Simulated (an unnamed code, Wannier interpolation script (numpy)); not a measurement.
# Berry curvature and Hall response of 1 ML Ni on Au(111), fcc site, 2 substrate layers

How large a transverse current does the Berry curvature of 1 ML Ni on Au(111), fcc site, 2 substrate layers drive, and how does it follow the filling?

Program: the unnamed code. Level of theory: PBE, plane waves, spinors with spin–orbit coupling; Wannier interpolation. Results are calculated unless marked as measured.

### Step 1. The structure

The cell holds 3 atoms: 2 Au and 1 Ni. Cell: a = 2.878 Å, b = 2.878 Å, c = 18.451 Å, α = 90.0°, β = 90.0°, γ = 120.0°. pseudomorphic film on a typed substrate lattice, hard-sphere layer spacings, unrelaxed, 14 A of vacuum. Vacuum lies along c.

Structure file:

```cif
data_structure
_symmetry_space_group_name_H-M 'P 1'
_symmetry_Int_Tables_number 1
_cell_length_a 2.8779
_cell_length_b 2.8779
_cell_length_c 18.4512
_cell_angle_alpha 90.000
_cell_angle_beta 90.000
_cell_angle_gamma 120.000
_cell_volume 132.35
loop_
_atom_site_label
_atom_site_type_symbol
_atom_site_fract_x
_atom_site_fract_y
_atom_site_fract_z
_atom_site_occupancy
Au1 Au 0.00000 0.00000 0.37938 1
Au2 Au 0.66667 0.33333 0.50673 1
Ni3 Ni 0.33333 0.66667 0.62062 1
```

 

### Step 2. Self-consistent run

Anomalous and spin Hall currents need spin–orbit coupling here, so the states are spinors from the start. The run fixes the density and the energy scale for the windows of the Wannier step. With the coupling on, the direction of the moments lowers the symmetry and decides which components may be finite. A path through the zone is solved too, as a test for the model.

Starting order: parallel moments, majority spin along (0.00, 0.00, 1.00).

Input file input.yaml:

```yaml
crystal:
  lattice:
    - [2.877925, 0.0, 0.0]
    - [-1.438962, 2.492356, 0.0]
    - [0.0, 0.0, 18.451249]
  atoms:
    - { symbol: Au, position: [0.0, 0.0, 0.379378] }
    - { symbol: Au, position: [0.666667, 0.333333, 0.506731] }
    - { symbol: Ni, position: [0.333333, 0.666667, 0.620622], spin: 1.0, spin_axis: [0.0, 0.0, 1.0] }
kpoints:
  mp_grid: { grid: [7, 7, 1] }
  band_path:
    path:
      - [0.0, 0.0, 0.0]
      - [0.5000000338, 7.08e-08, 0.0]
      - [0.3333333558, 0.3333333816, 0.0]
      - [0.0, 0.0, 0.0]
    npoints: 15
scf:
  occupations: { method: fermi_dirac, width: 0.05 }
  n_extra_bands: 24
  max_iter: 120
  lower_state_search: "off"
hamiltonian:
  xc: pbe
  pseudopotentials: { kind: nc_fr }
magnetization:
  noncollinear: true
  spin_orbit: true
basis:
  ecutwfc: 930.0
output:
  write_bands: true
  eigenvalues: true
checkpoint:
  write: ck
```

Started as:

```sh
dft run input.yaml --threads 4 --pin off --max-ram 10240MiB --backend cpu --events-out ev --progress --plain --runs-dir out
```

Numbers of over 12 decimals in the logs are rounded to 6 here.

The program printed:

```text
Warning: the atoms were moved onto the symmetric positions of the space group found under crystal.symmetry.tolerance 1.0e-5 (fractional; no operation is sought that the atoms, as they stand in a round, miss by more than twice it, and no atom is moved by as much as it), and the run uses the moved positions. Before a round's move an operation carried an atom to 2.88e-6 Å from where it should land, the largest such dist [...]
Warning: basis.ecutwfc = 930 eV is below the records' recommended 1333.357926 eV, and the density's cutoff is lower with it unless basis.ecutrho_ratio is high enough to keep the records' density cutoff: compare with a run at a higher cutoff
scf.n_extra_bands = 24 over 56 filled bands (N_el = 56.0): the run solves 80 bands
Engine: dft, x86_64-unknown-linux-gnu
Pseudopotentials: kind: nc_fr
Pseudopotential: Au, nc_fr, valence charge 19, recommended cutoff 1034.032677 eV (normal), Au.nc_fr.paw (PseudoDojo's, or run here from an input of PseudoDojo's: the run reads no file of this project's for it)
Pseudopotential: Ni, nc_fr, valence charge 18, recommended cutoff 1333.357926 eV (normal), Ni.nc_fr.paw (PseudoDojo's, or run here from an input of PseudoDojo's: the run reads no file of this project's for it)
Functional definition: PBE
  parameter kappa = 0.804
  parameter beta = 0.066725
  exchange = pbe_x(kappa = kappa, mu = beta*pi^2/3)
  correlation = pbe_c(beta = beta)
Crystal: 3 atoms, lattice volume = 132.347 Å³
Basis set: ecut = 930 eV, 8509 PW (Γ)
Bands: 80, of which v1, the nominal top of the filled ones, is band 56 counted from 1 (55 counted from 0)
Symmetry: 3 space group operations + 3 with time reversal
Magnetic group: BNS 156.51 (UNI 1281), of the structure as read, at distance tolerance 5.1e-5 Å
k-points: 12 of 49 (time reversal used)
Projection manifold: j_resolved (fully-relativistic pseudo-atomic orbitals)
Non-local potential: Au, projectors of the file, l = 0: 2, l = 1: 4, l = 2: 4, l = 3: 2
Non-local potential: Ni, projectors of the file, l = 0: 2, l = 1: 4, l = 2: 4
Initial density: superposition of atomic densities (neutral atoms: chi_scale 0, normalization atom)
Starting moments: Σ|m| = 1 μB on 1 of 3 sites
Initial wavefunctions: pseudopotential atomic-orbital guess
Functional: x = pbe(κ = 0.804, μ = 0.219515), c = pbe(β = 0.066725)
SCF iter   1: F=—  HF=-12605.599225 eV  |F-HF|=—  |Δ(HF+E_count)|=         —  Δρ=1.33e-1  dr2=6.63e1  dr2_m=1.33e0  ethr=3.10e-3  |M|=8.26e-2 ∫|m|=1.09e-1 μB  |m|>n=1.3e-1 m-floor=1.3e-1 τ_xc=0.0e0 mc-row=1.3e-1  β_m=0.30  ⟨swp⟩=12.1  Hψ=6514  notcnv=0  defer=118
preconditioner: auto → none  [metal: Δε(μ)=0.097 eV  Ē_g=10.997 eV  σ=0.050 eV  W_gap=0.39  n_scr=12 (ndim 8)  ℏωp=18.3 eV  f_vac=0.574  D(μ)=1.95/eV (n_scr^D=8)  sad-step TF]
SCF iter   2: F=—  HF=-12601.383229 eV  |F-HF|=—  |Δ(HF+E_count)|=    4.22e0  Δρ=5.11e-2  dr2=2.41e0  dr2_m=9.44e-2  ethr=3.10e-3  |M|=5.87e-1 ∫|m|=6.76e-1 μB  |m|>n=1.1e-1 m-floor=1.1e-1 τ_xc=4.8e-5 mc-row=1.1e-1 uncertified=6  β_m=0.30  ⟨swp⟩=3.0  Hψ=1893  notcnv=0  defer=186
SCF iter   3: F=—  HF=-12601.430884 eV  |F-HF|=—  |Δ(HF+E_count)|=   4.77e-2  Δρ=3.39e-2  dr2=1.27e1  dr2_m=2.08e-1  ethr=3.10e-3  |M|=9.47e-1 ∫|m|=1.04e0 μB  |m|>n=8.9e-2 m-floor=9.0e-2 τ_xc=2.8e-4 mc-row=9.0e-2 uncertified=3  β_m=1.00  ⟨swp⟩=2.9  Hψ=1732  notcnv=0  defer=194
SCF iter   4: F=—  HF=-12601.469828 eV  |F-HF|=—  |Δ(HF+E_count)|=   3.89e-2  Δρ=5.53e-2  dr2=1.97e1  dr2_m=7.59e-1  ethr=3.10e-3  |M|=1.98e-1 ∫|m|=3.71e-1 μB  |m|>n=8.3e-2 m-floor=8.3e-2 τ_xc=1.9e-3 mc-row=8.3e-2 uncertified=8  β_m=0.30  ⟨swp⟩=2.8  Hψ=1355  notcnv=0  defer=176
SCF iter   5: F=—  HF=-12600.952105 eV  |F-HF|=—  |Δ(HF+E_count)|=   5.18e-1  Δρ=1.43e-2  dr2=7.48e-1  dr2_m=1.01e-3  ethr=3.10e-3  |M|=6.80e-1 ∫|m|=8.31e-1 μB  |m|>n=6.3e-2 m-floor=6.5e-2 τ_xc=1.3e-3 mc-row=6.5e-2 uncertified=22  β_m=1.00  ⟨swp⟩=1.9  Hψ=1165  notcnv=0  defer=193
SCF iter   6: F=—  HF=-12600.898525 eV  |F-HF|=—  |Δ(HF+E_count)|=   5.36e-2  Δρ=1.49e-2  dr2=5.50e-1  dr2_m=5.47e-3  ethr=1.34e-3  |M|=7.21e-1 ∫|m|=8.97e-1 μB  |m|>n=3.6e-2 m-floor=3.6e-2 τ_xc=1.7e-3 mc-row=3.6e-2 uncertified=258  β_m=1.00  ⟨swp⟩=1.4  Hψ=1048  notcnv=0  defer=194
SCF iter   7: F=—  HF=-12600.888516 eV  |F-HF|=—  |Δ(HF+E_count)|=   1.00e-2  Δρ=1.12e-2  dr2=3.29e-1  dr2_m=3.83e-2  ethr=9.82e-4  |M|=5.54e-1 ∫|m|=7.58e-1 μB  |m|>n=5.3e-3 m-floor=5.3e-3 τ_xc=2.4e-3 mc-row=5.3e-3 uncertified=23  β_m=0.30  ⟨swp⟩=1.6  Hψ=914  notcnv=0  defer=194
SCF iter   8: F=—  HF=-12600.880136 eV  |F-HF|=—  |Δ(HF+E_count)|=   8.38e-3  Δρ=5.47e-3  dr2=4.22e-2  dr2_m=9.07e-3  ethr=5.88e-4  |M|=5.90e-1 ∫|m|=7.91e-1 μB  |m|>n=3.5e-5 m-floor=3.5e-5 τ_xc=2.2e-3 mc-row=3.5e-5 uncertified=99  β_m=0.30  ⟨swp⟩=1.2  Hψ=1024  notcnv=0  defer=194
SCF iter   9: F=—  HF=-12600.878400 eV  |F-HF|=—  |Δ(HF+E_count)|=   1.74e-3  Δρ=2.15e-3  dr2=1.18e-2  dr2_m=1.41e-3  ethr=7.54e-5  |M|=6.19e-1 ∫|m|=8.15e-1 μB  |m|>n=1.2e-5 m-floor=1.2e-5 τ_xc=2.3e-3 mc-row=1.2e-5 uncertified=62  β_m=0.30  ⟨swp⟩=1.9  Hψ=995  notcnv=0  defer=194
Mixer restart at iter 9: flushing history
spin-set hold released at iteration 9 (site moments contracting): the magnetisation degrees of freedom join the quasi-Newton model from the next iteration; the mixer history was flushed
[...]
SCF iter  22: F=—  HF=-12600.882263 eV  |F-HF|=—  |Δ(HF+E_count)|=   1.40e-4  Δρ=3.64e-4  dr2=5.45e-5  dr2_m=4.20e-5  ethr=3.55e-7  |M|=5.86e-1 ∫|m|=7.25e-1 μB  |m|>n=0.0e0 m-floor=0.0e0 τ_xc=6.8e-3 mc-row=0.0e0 uncertified=5  β_m=0.35  ⟨swp⟩=2.1  Hψ=1125  notcnv=0  defer=194
SCF iter  23: F=—  HF=-12600.881691 eV  |F-HF|=—  |Δ(HF+E_count)|=   5.72e-4  Δρ=2.33e-4  dr2=1.57e-5  dr2_m=1.68e-5  ethr=9.74e-8  |M|=5.88e-1 ∫|m|=7.25e-1 μB  |m|>n=0.0e0 m-floor=0.0e0 τ_xc=7.3e-3 mc-row=0.0e0 uncertified=6  β_m=0.41  ⟨swp⟩=2.8  Hψ=1495  notcnv=0  defer=194
SCF iter  24: F=—  HF=-12600.881690 eV  |F-HF|=—  |Δ(HF+E_count)|=   1.39e-6  Δρ=2.28e-4  dr2=1.94e-5  dr2_m=1.60e-5  ethr=2.81e-8  |M|=5.87e-1 ∫|m|=7.27e-1 μB  |m|>n=0.0e0 m-floor=0.0e0 τ_xc=6.6e-3 mc-row=0.0e0 uncertified=12  β_m=0.45  ⟨swp⟩=3.0  Hψ=1517  notcnv=0  defer=194
SCF iter  25: F=—  HF=-12600.881699 eV  |F-HF|=—  |Δ(HF+E_count)|=   9.27e-6  Δρ=1.11e-4  dr2=6.00e-6  dr2_m=3.80e-6  ethr=2.81e-8  |M|=5.87e-1 ∫|m|=7.27e-1 μB  |m|>n=0.0e0 m-floor=0.0e0 τ_xc=6.8e-3 mc-row=0.0e0 uncertified=10  β_m=0.53  ⟨swp⟩=2.0  Hψ=1429  notcnv=0  defer=194
SCF iter  26: F=—  HF=-12600.881701 eV  |F-HF|=—  |Δ(HF+E_count)|=   2.01e-6  Δρ=3.04e-5  dr2=6.11e-7  dr2_m=3.18e-7  ethr=1.07e-8  |M|=5.88e-1 ∫|m|=7.28e-1 μB  |m|>n=0.0e0 m-floor=0.0e0 τ_xc=6.9e-3 mc-row=0.0e0 uncertified=13  β_m=0.48  ⟨swp⟩=2.0  Hψ=1403  notcnv=0  defer=194
iter 27 did not close the SCF: its close was put off for a magnetic moment that had not settled (scf_convergence_deferred on its scf_iter line)
SCF iter  27: F=-12600.881701 eV  HF=-12600.881701 eV  |F-HF|=2.67e-8  |Δ(HF+E_count)|=   3.00e-9  Δρ=1.07e-5  dr2=1.23e-8  dr2_m=5.17e-8  ethr=1.79e-10  |M|=5.88e-1 ∫|m|=7.28e-1 μB  |m|>n=0.0e0 m-floor=0.0e0 τ_xc=7.0e-3 mc-row=0.0e0 uncertified=14  β_m=0.57  ⟨swp⟩=15.2  Hψ=6368  notcnv=0
SCF iter  28: F=—  HF=-12600.881701 eV  |F-HF|=—  |Δ(HF+E_count)|=   3.81e-8  Δρ=8.20e-6  dr2=1.39e-7  dr2_m=1.84e-8  ethr=2.20e-11  |M|=5.88e-1 ∫|m|=7.28e-1 μB  |m|>n=0.0e0 m-floor=0.0e0 τ_xc=7.0e-3 mc-row=0.0e0 uncertified=13  β_m=0.58  ⟨swp⟩=2.9  Hψ=1450  notcnv=0  recentre
SCF iter  29: F=—  HF=-12600.881701 eV  |F-HF|=—  |Δ(HF+E_count)|=   1.97e-8  Δρ=1.10e-5  dr2=2.11e-7  dr2_m=1.68e-8  ethr=2.20e-11  |M|=5.88e-1 ∫|m|=7.28e-1 μB  |m|>n=0.0e0 m-floor=0.0e0 τ_xc=7.0e-3 mc-row=0.0e0 uncertified=14  β_m=0.43  ⟨swp⟩=3.1  Hψ=1616  notcnv=0
SCF iter  30: F=-12600.881701 eV  HF=-12600.881701 eV  |F-HF|=1.82e-8  |Δ(HF+E_count)|=   9.54e-9  Δρ=1.76e-6  dr2=1.94e-8  dr2_m=1.81e-9  ethr=2.20e-11  |M|=5.88e-1 ∫|m|=7.28e-1 μB  |m|>n=0.0e0 m-floor=0.0e0 τ_xc=7.0e-3 mc-row=0.0e0 uncertified=14  ⟨swp⟩=3.9  Hψ=3324  notcnv=0
SCF 1 converged in 30 iterations: F = -12600.881701 eV  dr2 = 1.94e-8
NSCF: frozen V_eff on 46 k-points
SCF converged after 30 iterations
Magnetization: |M| = 0.5877 μB,  M = (+0.0000, +0.0000, +0.5877) μB
Absolute magnetization: 0.7277 μB (∫|m|)
  site 0: m = (-0.0000, +0.0000, -0.0056) μB, |m| = 0.0056 μB  (R = 1.19 Å)
  site 1: m = (+0.0000, +0.0000, +0.0049) μB, |m| = 0.0049 μB  (R = 1.11 Å)
  site 2: m = (+0.0000, +0.0000, +0.6235) μB, |m| = 0.6235 μB  (R = 1.11 Å)
Free energy (F): -12600.881701 eV
Harris-Foulkes:  -12600.881701 eV  (|F-HF|=1.82e-8)
Internal energy: -12600.848660 eV  (E = F + TS)
E sigma→0 (E₀):  -12600.865181 eV
Entropy (-TS):   -0.033041 eV (-11.014 meV/atom)
Fermi energy:    3.599153 eV
--- Per-component energies (eV) ---
  E_band       = -1597.556288
  E_kinetic    = 4471.049068
  E_local      = -60805.569150  (includes V_loc(G=0)·N_el)
  E_nonlocal   = -599.917432
  E_hartree    = 28476.450807
  E_xc         = -1959.898364
  E_vxc        = -1616.024937  (∫ρ·V_xc dr)
  E_ewald      = 17817.036410
  E_smearing   = -0.033041  (= −TS)
  E_closure    = -0.000000  (closes the sum)
  Σ components = -12600.881701   (vs F -12600.881701, Δ=0.00e0)
--- Band table (eV; the first three rows and the last of 12) ---
  k-point 0: bands = [... 52 lower, 2.5543, 2.8461, 2.8699, 3.0444, 3.0790, 3.1319, 3.4257, 3.5244, ... 20 higher]
  k-point 1: bands = [... 52 lower, 2.5879, 2.8352, 2.9854, 3.1266, 3.1678, 3.3809, 3.4957, 3.6888, ... 20 higher]
  k-point 2: bands = [... 52 lower, 2.7398, 2.7727, 2.9739, 3.3221, 3.4180, 3.4810, 4.6721, 4.8211, ... 20 higher]
  k-point 11: bands = [... 52 lower, 3.0851, 3.6011, 5.0589, 5.2154, 6.4148, 6.5033, 7.7780, 7.8008, ... 20 higher]
```

Run time: 86 s. Hardware: 4 threads of Intel Xeon Platinum 8375C at 2.90GHz (Ice Lake), shared host; peak memory 2.5 GiB; 5.5 min of CPU time.

Read from the output:

* Fermi energy: 3.599 eV
* magnetization: 0.5877 μB

Spin moment about the atom, smooth weight 0.5 Å wide by atom:

```
atom  x (μB)  y (μB)  z (μB)   size
 Au1   0.000   0.000  -0.004  0.004
 Au2   0.000   0.000   0.003  0.003
 Ni3   0.000   0.000   0.591  0.591
```

The run ends ferromagnetic, in the typed pattern.

The cutoff lies under the one recommended for these potentials, to save time; total energies need not be converged at it.

### Step 3. The Wannier set

Hall sums need up to millions of k-points, far too many to solve directly. Wannier functions carry the Hamiltonian from a coarse mesh to any point. States in the frozen window are kept exactly on the mesh, and the wide outer window gives the s and p orbitals states to project on.

Trial orbitals: Au 6s, Au 6p, Au 5d, Ni 4s, Ni 4p and Ni 3d (54 spinor functions). The windows are counted from the Fermi energy of the run before: outer to 38.0 eV above it, frozen to 2.0 eV.

input.yaml, the sections that differ from step 2:

```yaml
kpoints:
  mp_grid: { grid: [7, 7, 1] }
checkpoint:
  read: ck
  post_process_only: true
output:
  wannier:
    kmesh: [5, 5, 1]
    projections:
      - { species: Au, l: s, shell: 6 }
      - { species: Au, l: p, shell: 6 }
      - { species: Au, l: d, shell: 5 }
      - { species: Ni, l: s, shell: 4 }
      - { species: Ni, l: p, shell: 4 }
      - { species: Ni, l: d, shell: 3 }
    seedname: w
    disentanglement: { window: [-5.43, 41.6], frozen_window: [-5.43, 5.6] }
# crystal, scf, hamiltonian, magnetization, basis: as in step 2
```

The program printed:

```text
[...]
Au: the file doesn't list 6p, so it is added from the neutral free atom
Ni: the file doesn't list 4p, so it is added from the neutral free atom
[...]
Crystal: 3 atoms, lattice volume = 132.347 Å³
Basis set: ecut = 930 eV, 8509 PW (Γ)
Bands: 80, of which v1, the nominal top of the filled ones, is band 56 counted from 1 (55 counted from 0)
Symmetry: 3 space group operations + 3 with time reversal
[...]
k-points: 12 of 49 (time reversal used)
Projection manifold: j_resolved (fully-relativistic pseudo-atomic orbitals)
[...]
Stability of the state it starts from, as read at its close in the noncollinear treatment: not read negative (Ritz values of 1 − χ₀K, real part plus size of imaginary part, from 0.27 to 0.28, by its mixing steps under the symmetry group of the SCF that read it)
Starting moments: Σ|m| = 1 μB on 1 of 3 sites; this step starts from the density that it was given
[...]
NSCF: frozen V_eff on 12 k-points
SCF 1: post-processed at a frozen density
[...]
WARN: eigensolver did not converge (k=0): 4 band(s) unlocked after 20 sweeps at ethr=2.85e-12 eV (storage-precision floor; scheduled 1.00e-12 eV) (lowest unlocked band 76, counted from 0; max residual 1.75e-3 eV among the unlocked bands, 1.75e-3 eV over every band; other slots of this pass that fall short are told together in one closing line; warning suppressed until the next SCF loop or pass starts)
WARN: eigensolver did not converge in 9 slots of this pass, the one above among them; of largest residual over every band (k=6): 6 band(s) unlocked (lowest unlocked band 74, counted from 0; max residual 1.02e-2 eV among the unlocked bands, 1.02e-2 eV over every band); of lowest unlocked band (k=1): band 74
the Wannier pass solved 9 of the 25 points of its mesh, and has the states at the others by symmetry: states obtained by the crystal's operations at points that were solved too leave a residual of 8.81e-13 eV (read by the count's bands and the next), within 1.11e-5 eV
[...]
post-processed at a frozen density (a non-self-consistent diagonalisation pass)
Frozen density: held to its close (this run's Kohn–Sham map moves it by 1.004 times the closing residual that it is held to, a close tighter than 2.5e-8 e/Å³ being held as that figure; up to 4 times is held)
Magnetization: |M| = 0.5877 μB,  M = (+0.0000, +0.0000, +0.5877) μB
Absolute magnetization: 0.7277 μB (∫|m|)
  site 0: m = (-0.0000, +0.0000, -0.0056) μB, |m| = 0.0056 μB  (R = 1.19 Å)
  site 1: m = (+0.0000, +0.0000, +0.0049) μB, |m| = 0.0049 μB  (R = 1.11 Å)
  site 2: m = (+0.0000, +0.0000, +0.6235) μB, |m| = 0.6235 μB  (R = 1.11 Å)
Free energy (F): -12600.881701 eV
[...]
Internal energy: -12600.848660 eV  (E = F + TS)
E sigma→0 (E₀):  -12600.865181 eV
Entropy (-TS):   -0.033041 eV (-11.014 meV/atom)
Fermi energy:    3.599153 eV
[...]
--- Band table (eV; the first three rows and the last of 12) ---
  k-point 0: bands = [... 52 lower, 2.5543, 2.8461, 2.8699, 3.0444, 3.0790, 3.1319, 3.4257, 3.5244, ... 20 higher]
  k-point 1: bands = [... 52 lower, 2.5879, 2.8352, 2.9854, 3.1266, 3.1678, 3.3809, 3.4957, 3.6888, ... 20 higher]
  k-point 2: bands = [... 52 lower, 2.7398, 2.7727, 2.9739, 3.3221, 3.4180, 3.4810, 4.6721, 4.8211, ... 20 higher]
  k-point 11: bands = [... 52 lower, 3.0851, 3.6011, 5.0589, 5.2154, 6.4148, 6.5033, 7.7780, 7.8008, ... 20 higher]
```

It took 4 min on 4 threads; peak memory 5.5 GiB.

The run warns that some states missed the solver's threshold; the test on the path below shows whether that reached the model.

The run wrote the overlaps, projections and energies for the next step.

(Continued in part 2 of 2.)

[Logs and program files are shortened in this print: banners, set-up blocks, solver, clock and traceback lines can be left out without a mark of their own.]

[Logs are printed without paths, hosts, clocks, repeated set-up lines and the standing remarks that a program may print on its own settings, such as how far it seeks lower states.]

[Hosts, paths, dates, database ids (printed as entryN), source tags and the programs' standing remarks are cut or masked in the printed files.]

[Where a cell is said to come from a database of computed structures, the database is the Materials Project.]

[Lattice constants of own cells that a recipe calls measured were typed without a cited source.]
